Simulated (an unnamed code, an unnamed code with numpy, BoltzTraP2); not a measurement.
# Carriers in CsCuCl2 (invented, alpha-NaFeO2 type), part 3 of 4

Aim: where do the bands of CsCuCl2 (invented, alpha-NaFeO2 type) have their extrema, how heavy are electrons and holes, and what Seebeck coefficient follows?

unnamed code; DFT PBE, scalar-relativistic, plane waves, PAW.

So far, gap on the ground-state mesh (eV): step 2 (a first look on a coarse mesh) 1.21; step 3 (rough relaxation) 1.24; step 4 (relaxation) 1.24; step 5 (tight relaxation) 1.24. The relaxed cell has a = 4.142, c = 21.729 Å (conventional setting).

## Step 7: Curvature at the band edges

Central differences along 13 directions give the curvature at each extremum. Two step lengths are used, which the caption names.

Input file input.yaml:

```yaml
crystal:
  lattice:
    - [2.0711475054, 1.1957773973, 7.2431120733]
    - [-2.0711475054, 1.1957773973, 7.2431120733]
    - [0.0, -2.391555312, 7.2431119879]
  atoms:
    - { symbol: Cs, position: [1.0, 0.0, 0.0] }
    - { symbol: Cu, position: [0.5, 0.5, 0.5] }
    - { symbol: Cl, position: [0.223725104, 0.223725104, 0.223725104] }
    - { symbol: Cl, position: [0.776274896, 0.776274896, 0.776274896] }
kpoints:
  mp_grid: { grid: [9, 9, 9] }
hamiltonian:
  xc: pbe
scf:
  occupations: { method: gaussian, width: 0.01 }
  n_extra_bands: 10
output:
  eigenvalues: true
  eigenstates:
    kpoints:
      - [0.0, 0.0, 0.0]
      - [0.002637067, -0.002637067, 0.0]
      - [0.001522511, 0.001522511, -0.003045023]
      - [0.009222217, 0.009222217, 0.009222217]
      - [0.002941266, -0.00078811, -0.002153156]
      - [0.00078811, -0.002941266, 0.002153156]
      - [0.00838578, 0.004656404, 0.006521092]
      - [-0.004656404, -0.00838578, -0.006521092]
      [... 151 more points cut here ...]
checkpoint:
  read: start.run
  write: ck
  compress: false
  write_wavefunctions: false
  write_every: 100000
```

Command:

```
$ dft run input.yaml --threads 2 --pin off --max-ram 5120MiB --backend cpu --events-out ev --progress --plain --runs-dir out
```

Numbers of over 12 decimals in the logs are rounded to 6 here.

The log of the run:

```text
[...]
Crystal: 4 atoms, lattice volume = 107.631 Å³
Basis set: ecut = 420 eV, 2083 PW (Γ), FFT grids on a1−a3, a2−a3, a3
Bands: 31, of which v1, the nominal top of the filled ones, is band 21 counted from 1 (20 counted from 0)
Symmetry: 12 space group operations
[...]
k-points: 85 of 729
[...]
SCF iter   3: F=-14458.738502 eV  HF=-14458.738502 eV  |F-HF|=4.37e-11  |Δ(HF+E_count)|=  4.55e-11  Δρ=1.90e-7  dr2=6.76e-11  ethr=1.00e-12  ⟨swp⟩=1.0  Hψ=6007  notcnv=0
SCF 1 converged in 3 iterations: F = -14458.738502 eV  dr2 = 6.76e-11
[...]
SCF converged after 3 iterations
Free energy (F): -14458.738502 eV
[...]
Internal energy: -14458.738502 eV  (E = F + TS)
E sigma→0 (E₀):  -14458.738502 eV
Fermi energy:    7.042028 eV
[...]
--- Band table (eV; the first three rows and the last of 85) ---
  k-point 0: bands = [... 17 lower, 5.6955, 5.7654, 6.3793, 6.3793, 7.6630, 9.3429, 10.3956, 11.1712, ... 6 higher]
  k-point 1: bands = [... 17 lower, 5.7307, 5.7952, 6.3395, 6.3628, 8.0589, 9.5371, 10.2866, 11.2967, ... 6 higher]
  k-point 2: bands = [... 17 lower, 5.7957, 5.8247, 6.2281, 6.3365, 8.8080, 9.5759, 10.4390, 11.7392, ... 6 higher]
  k-point 84: bands = [... 17 lower, 5.7320, 5.7922, 6.3225, 6.3854, 8.7355, 9.0670, 10.1120, 10.8854, ... 6 higher]
```

It took 7.2 s on 2 threads of Intel Xeon Platinum 8488C (Sapphire Rapids), shared host; peak memory 0.59 GiB; 14 s of CPU time.

This step gave:

```
gap                             : 1.241 eV
least direct gap at the extrema : 1.284 eV
```

Principal masses from central differences at 0.008 and 0.03 1/Å; none where several bands meet, where no mass tensor could be fitted or where the gap at the point is too small for a parabola. Band extrema:

```
      band  point    k1    k2    k3  valleys in the zone  degeneracy  E - E_VBM (eV)  direct gap there (eV)  m1 (m_e)  m2 (m_e)  m3 (m_e)  DOS mass of one valley (m_e)  conductivity mass (m_e)  non-parabolicity (1/eV)
conduction      Γ     0     0     0                    1           1           1.241                  1.284     0.335     0.335     0.408                         0.357                    0.356                        -
   valence      T  -0.5  -0.5  -0.5                    1           2               0                  2.271         -         -         -                             -                        -                        -
   valence      L     0     0  -0.5                    3           1         -0.0661                  2.503      1.53      4.49      19.1                          5.09                     3.24                        -
```

Cartesian directions of the cell. Directional masses, by row:

```
      band  point  branch from the edge  offset from the edge (eV)  m along 100 (m_e)  m along 010 (m_e)  m along 001 (m_e)  m along 110 (m_e)  m along 101 (m_e)  m along 011 (m_e)  m along 111 (m_e)
conduction      Γ                     1                          0              0.335              0.335              0.407              0.334              0.367              0.368              0.357
   valence      T                     1                          0               3.73               3.73               6.83               3.73               5.71               3.21                6.7
   valence      T                     2                          0               1.15               1.15               6.83               1.15               1.85               2.46               1.42
   valence      L                     1                          0               1.53               9.18               6.01               2.62               2.45               4.58               2.76
```

Band alignment, in eV, zero at the valence-band maximum:

```
              energy (eV)
conduction Γ         1.24
   valence T         0.00
   valence T         0.00
   valence L        -0.07
```

The refined gap is 1.241 eV, within a few meV of the value on the ground-state mesh. Spin–orbit coupling is left out, and with these heavy atoms it can move the edges and change the masses.

## Step 8: Transport from the interpolated bands

The bands are interpolated by star functions and summed on a fine mesh. With rigid bands and one relaxation time τ, the Seebeck coefficient is free of τ and the conductivities scale with it.

This step: DFT PBE, scalar-relativistic, plane waves, PAW (unnamed code with numpy post-processing).

This step gave:

| Quantity | Value |
| --- | --- |
| hole density-of-states mass at 300 K | 9.94 m_e, all valleys |
| electron density-of-states mass at 300 K | 0.368 m_e, all valleys; rough where light |
| gap used | 1.241 eV |

Rigid bands, constant relaxation time; rows that the mesh does not resolve are left out; y agrees with x. Transport, by row, the first 40 of 48 rows:

```
T (K)  doping (cm^-3, + holes)  mu - E_VBM (eV)  S x (uV/K)  S z (uV/K)  sigma/tau x (1/(Ω m s))  sigma/tau z (1/(Ω m s))  kappa_e/tau x (W/(m K s))  kappa_e/tau z (W/(m K s))  S² sigma/tau x (W/(m K² s))  S² sigma/tau z (W/(m K² s))  R_H, B along z (cm³/C)  Lorenz number (1e-8 V²/K²)  conductivity mass (m_e)  minority/majority carriers  mean S with tau ~ 1/DOS (uV/K)
  300                 -1.00e21             2.01       -12.9        -9.2                  5.04e19                  3.34e19                    3.68e14                    2.41e14                       8.39e9                       2.83e9                -0.00613                        2.43                     0.63                    1.30e-34                             3.2
  300                 -3.00e20             1.64       -26.5       -24.6                  2.00e19                  1.50e19                    1.45e14                    1.08e14                      1.41e10                       9.04e9                 -0.0208                         2.4                    0.461                    7.30e-28                           -10.5
  300                 -1.00e20            1.443       -51.7       -50.4                  7.50e18                  5.85e18                    5.23e13                    4.06e13                      2.00e10                      1.48e10                 -0.0624                        2.32                    0.405                    4.50e-24                           -29.2
  300                 -3.00e19            1.329      -104.8      -103.6                  2.38e18                  1.89e18                    1.52e13                    1.20e13                      2.62e10                      2.03e10                  -0.208                        2.12                    0.381                    1.20e-21                           -72.8
  300                 -1.00e19            1.272        -178      -176.4                  8.07e17                  6.46e17                    4.75e12                    3.79e12                      2.56e10                      2.01e10                  -0.624                        1.96                    0.374                    3.40e-20                            -138
  300                 -3.00e18             1.23      -272.9      -271.1                  2.43e17                  1.96e17                    1.37e12                    1.10e12                      1.81e10                      1.44e10                   -2.08                        1.88                    0.372                    5.80e-19                          -228.1
  300                 -1.00e18            1.198      -364.8        -363                  8.11e16                  6.54e16                    4.52e11                    3.61e11                      1.08e10                       8.62e9                   -6.25                        1.85                    0.371                    5.90e-18                          -318.4
  300                 -1.00e17            1.137        -562      -560.2                  8.12e15                  6.55e15                    4.49e10                    3.59e10                       2.56e9                       2.06e9                   -62.5                        1.84                    0.371                    6.30e-16                          -514.8
  300                  1.00e17           0.2319       976.3       973.7                  6.11e14                  1.15e14                     2.58e9                     6.75e8                       5.82e8                       1.09e8                    84.3                        1.46                     6.32                    6.30e-16                           894.1
  300                  1.00e18           0.1724       777.9       775.3                  6.11e15                  1.15e15                    2.58e10                     6.75e9                       3.69e9                       6.94e8                    8.43                        1.46                     6.32                    6.30e-18                           695.7
  300                  3.00e18            0.144       683.2       680.7                  1.83e16                  3.46e15                    7.74e10                    2.02e10                       8.55e9                       1.60e9                    2.81                        1.46                     6.33                    7.00e-19                           601.1
  300                  1.00e19           0.1128       579.6       577.1                  6.10e16                  1.15e16                    2.58e11                    6.74e10                      2.05e10                       3.84e9                   0.843                        1.46                     6.33                    6.30e-20                           497.5
  300                  3.00e19           0.0842       485.3       483.1                  1.82e17                  3.44e16                    7.71e11                    2.02e11                      4.29e10                       8.02e9                   0.281                        1.46                     6.36                    6.90e-21                           403.2
  300                  1.00e20           0.0526       382.8       381.7                  6.01e17                  1.13e17                    2.54e12                    6.66e11                      8.80e10                      1.64e10                  0.0845                        1.46                     6.43                    6.10e-22                           300.7
  300                  3.00e20           0.0227       291.6       293.4                  1.75e18                  3.23e17                    7.42e12                    1.94e12                      1.49e11                      2.78e10                  0.0282                        1.46                     6.65                    6.40e-23                           209.7
  300                  1.00e21           -0.013       198.1       209.1                  5.28e18                  9.53e17                    2.25e13                    5.85e12                      2.07e11                      4.17e10                 0.00847                        1.47                     7.34                    4.90e-24                           117.9
  600                 -1.00e21            2.003         -26       -15.9                  4.99e19                  3.26e19                    7.19e14                    4.34e14                      3.38e10                       8.26e9                -0.00616                        2.36                    0.638                    4.80e-17                             6.4
  600                 -3.00e20            1.633       -52.6       -48.8                  1.98e19                  1.47e19                    2.74e14                    2.01e14                      5.46e10                      3.51e10                 -0.0208                         2.3                    0.468                    2.10e-13                           -22.1
  600                 -1.00e20            1.432       -98.3       -95.6                  7.34e18                  5.69e18                    9.44e13                    7.19e13                      7.09e10                      5.20e10                 -0.0625                        2.13                    0.415                    3.00e-11                           -60.9
  600                 -3.00e19            1.304      -175.2      -172.8                  2.31e18                  1.82e18                    2.72e13                    2.10e13                      7.09e10                      5.43e10                  -0.208                        1.95                    0.394                     1.20e-9                          -131.3
  600                 -1.00e19            1.227      -260.6      -258.3                  7.81e17                  6.18e17                    8.81e12                    6.84e12                      5.31e10                      4.13e10                  -0.625                        1.87                    0.388                     1.60e-8                          -213.3
  600                 -3.00e18            1.157      -360.9      -358.6                  2.36e17                  1.87e17                    2.61e12                    2.03e12                      3.07e10                      2.40e10                   -2.08                        1.84                    0.385                     2.10e-7                          -312.1
  600                 -1.00e18            1.098      -454.6      -452.2                  7.86e16                  6.24e16                    8.66e11                    6.74e11                      1.62e10                      1.28e10                   -6.25                        1.83                    0.385                     1.90e-6                          -405.2
  600                 -1.00e17           0.9778      -652.6      -650.2                  7.87e15                  6.25e15                    8.67e10                    6.74e10                       3.35e9                       2.64e9                   -62.5                        1.82                    0.385                     2.00e-4                          -602.9
  600                  1.00e17           0.5366        1040        1035                  3.27e14                  7.08e13                     6.74e9                     4.81e9                       3.53e8                     75900000                    94.6                        4.21                     11.7                     2.00e-4                          -124.8
  600                  1.00e18           0.4176         853       879.1                  3.25e15                  6.96e14                    1.27e10                     4.34e9                       2.37e9                       5.38e8                    10.3                       0.686                     11.7                     2.00e-6                           785.4
  600                  3.00e18           0.3608       758.4       784.8                  9.76e15                  2.09e15                    3.65e10                    1.18e10                       5.61e9                       1.29e9                    3.42                       0.654                     11.7                     2.20e-7                           705.4
  600                  1.00e19           0.2985       654.7       681.1                  3.25e16                  6.96e15                    1.21e11                    3.89e10                      1.39e10                       3.23e9                    1.03                        0.65                     11.7                     2.00e-8                           603.4
  600                  3.00e19           0.2416         560       586.6                  9.74e16                  2.08e16                    3.62e11                    1.16e11                      3.05e10                       7.17e9                   0.342                        0.65                     11.8                     2.20e-9                           508.9
  600                  1.00e20           0.1791       456.4       483.1                  3.23e17                  6.93e16                    1.20e12                    3.85e11                      6.73e10                      1.62e10                   0.103                       0.649                     11.8                    2.00e-10                           405.5
  600                  3.00e20           0.1215         362       389.1                  9.57e17                  2.06e17                    3.55e12                    1.14e12                      1.25e11                      3.12e10                  0.0341                       0.648                       12                    2.10e-11                           311.8
  600                  1.00e21           0.0565       258.9       287.6                  3.05e18                  6.65e17                    1.12e13                    3.59e12                      2.04e11                      5.50e10                  0.0102                       0.643                     12.5                    1.80e-12                           211.2
  900                 -1.00e21            1.989       -40.7       -19.7                  4.90e19                  3.12e19                    1.07e15                    5.43e14                      8.12e10                      1.21e10                -0.00622                         2.3                    0.655                    4.50e-11                             8.3
  900                 -3.00e20             1.62       -77.4       -71.4                  1.93e19                  1.43e19                    3.82e14                    2.68e14                      1.16e11                      7.26e10                 -0.0209                        2.17                    0.479                     1.80e-8                             -35
  900                 -1.00e20            1.411      -136.7      -132.3                  7.13e18                  5.47e18                    1.30e14                    9.56e13                      1.33e11                      9.58e10                 -0.0627                           2                    0.428                     7.90e-7                           -89.9
  900                 -3.00e19            1.264      -223.5      -219.8                  2.23e18                  1.74e18                    3.81e13                    2.85e13                      1.11e11                      8.38e10                  -0.209                        1.88                    0.409                     1.70e-5                          -173.1
  900                 -1.00e19            1.162      -312.8      -309.1                  7.53e17                  5.88e17                    1.25e13                    9.41e12                      7.36e10                      5.62e10                  -0.627                        1.83                    0.404                     1.90e-4                          -260.6
  900                 -3.00e18            1.063      -414.3      -410.7                  2.27e17                  1.78e17                    3.78e12                    2.83e12                      3.90e10                      3.00e10                   -2.09                        1.82                    0.402                      0.0023                          -361.5
  900                 -1.00e18           0.9777      -505.9        -503                  7.73e16                  6.05e16                    1.39e12                    9.84e11                      1.98e10                      1.53e10                   -6.13                        1.94                    0.401                       0.021                          -453.9
  900                 -1.00e17           0.8526      -620.3      -633.5                  1.58e16                  1.22e16                    8.45e11                    3.40e11                       6.07e9                       4.91e9                   -29.6                        5.15                        -                        0.51                          -591.6
```

Mean of the diagonal. Seebeck coefficient against p-type doping:

```
p-type doping (cm^-3)  300 K (μV/K)  600 K (μV/K)  900 K (μV/K)
               1.0e17           975          1038          -632
               1.0e18           777           862          -8.1
               3.0e18           682           767           576
               1.0e19           579           664           663
               3.0e19           485           569           588
               1.0e20           382           465           487
               3.0e20           292           371           392
               1.0e21           202           268           288
```

(Continued in part 4 of 4.)

[Launcher and loader lines and one remark on files are left out of these logs.]

[Logs are printed without paths, hosts, clocks, repeated set-up lines and the standing remarks that a program may print on its own settings, such as how far it seeks lower states.]

[Hosts, paths, dates, database ids (printed as entryN), source tags and the programs' standing remarks are cut or masked in the printed files.]
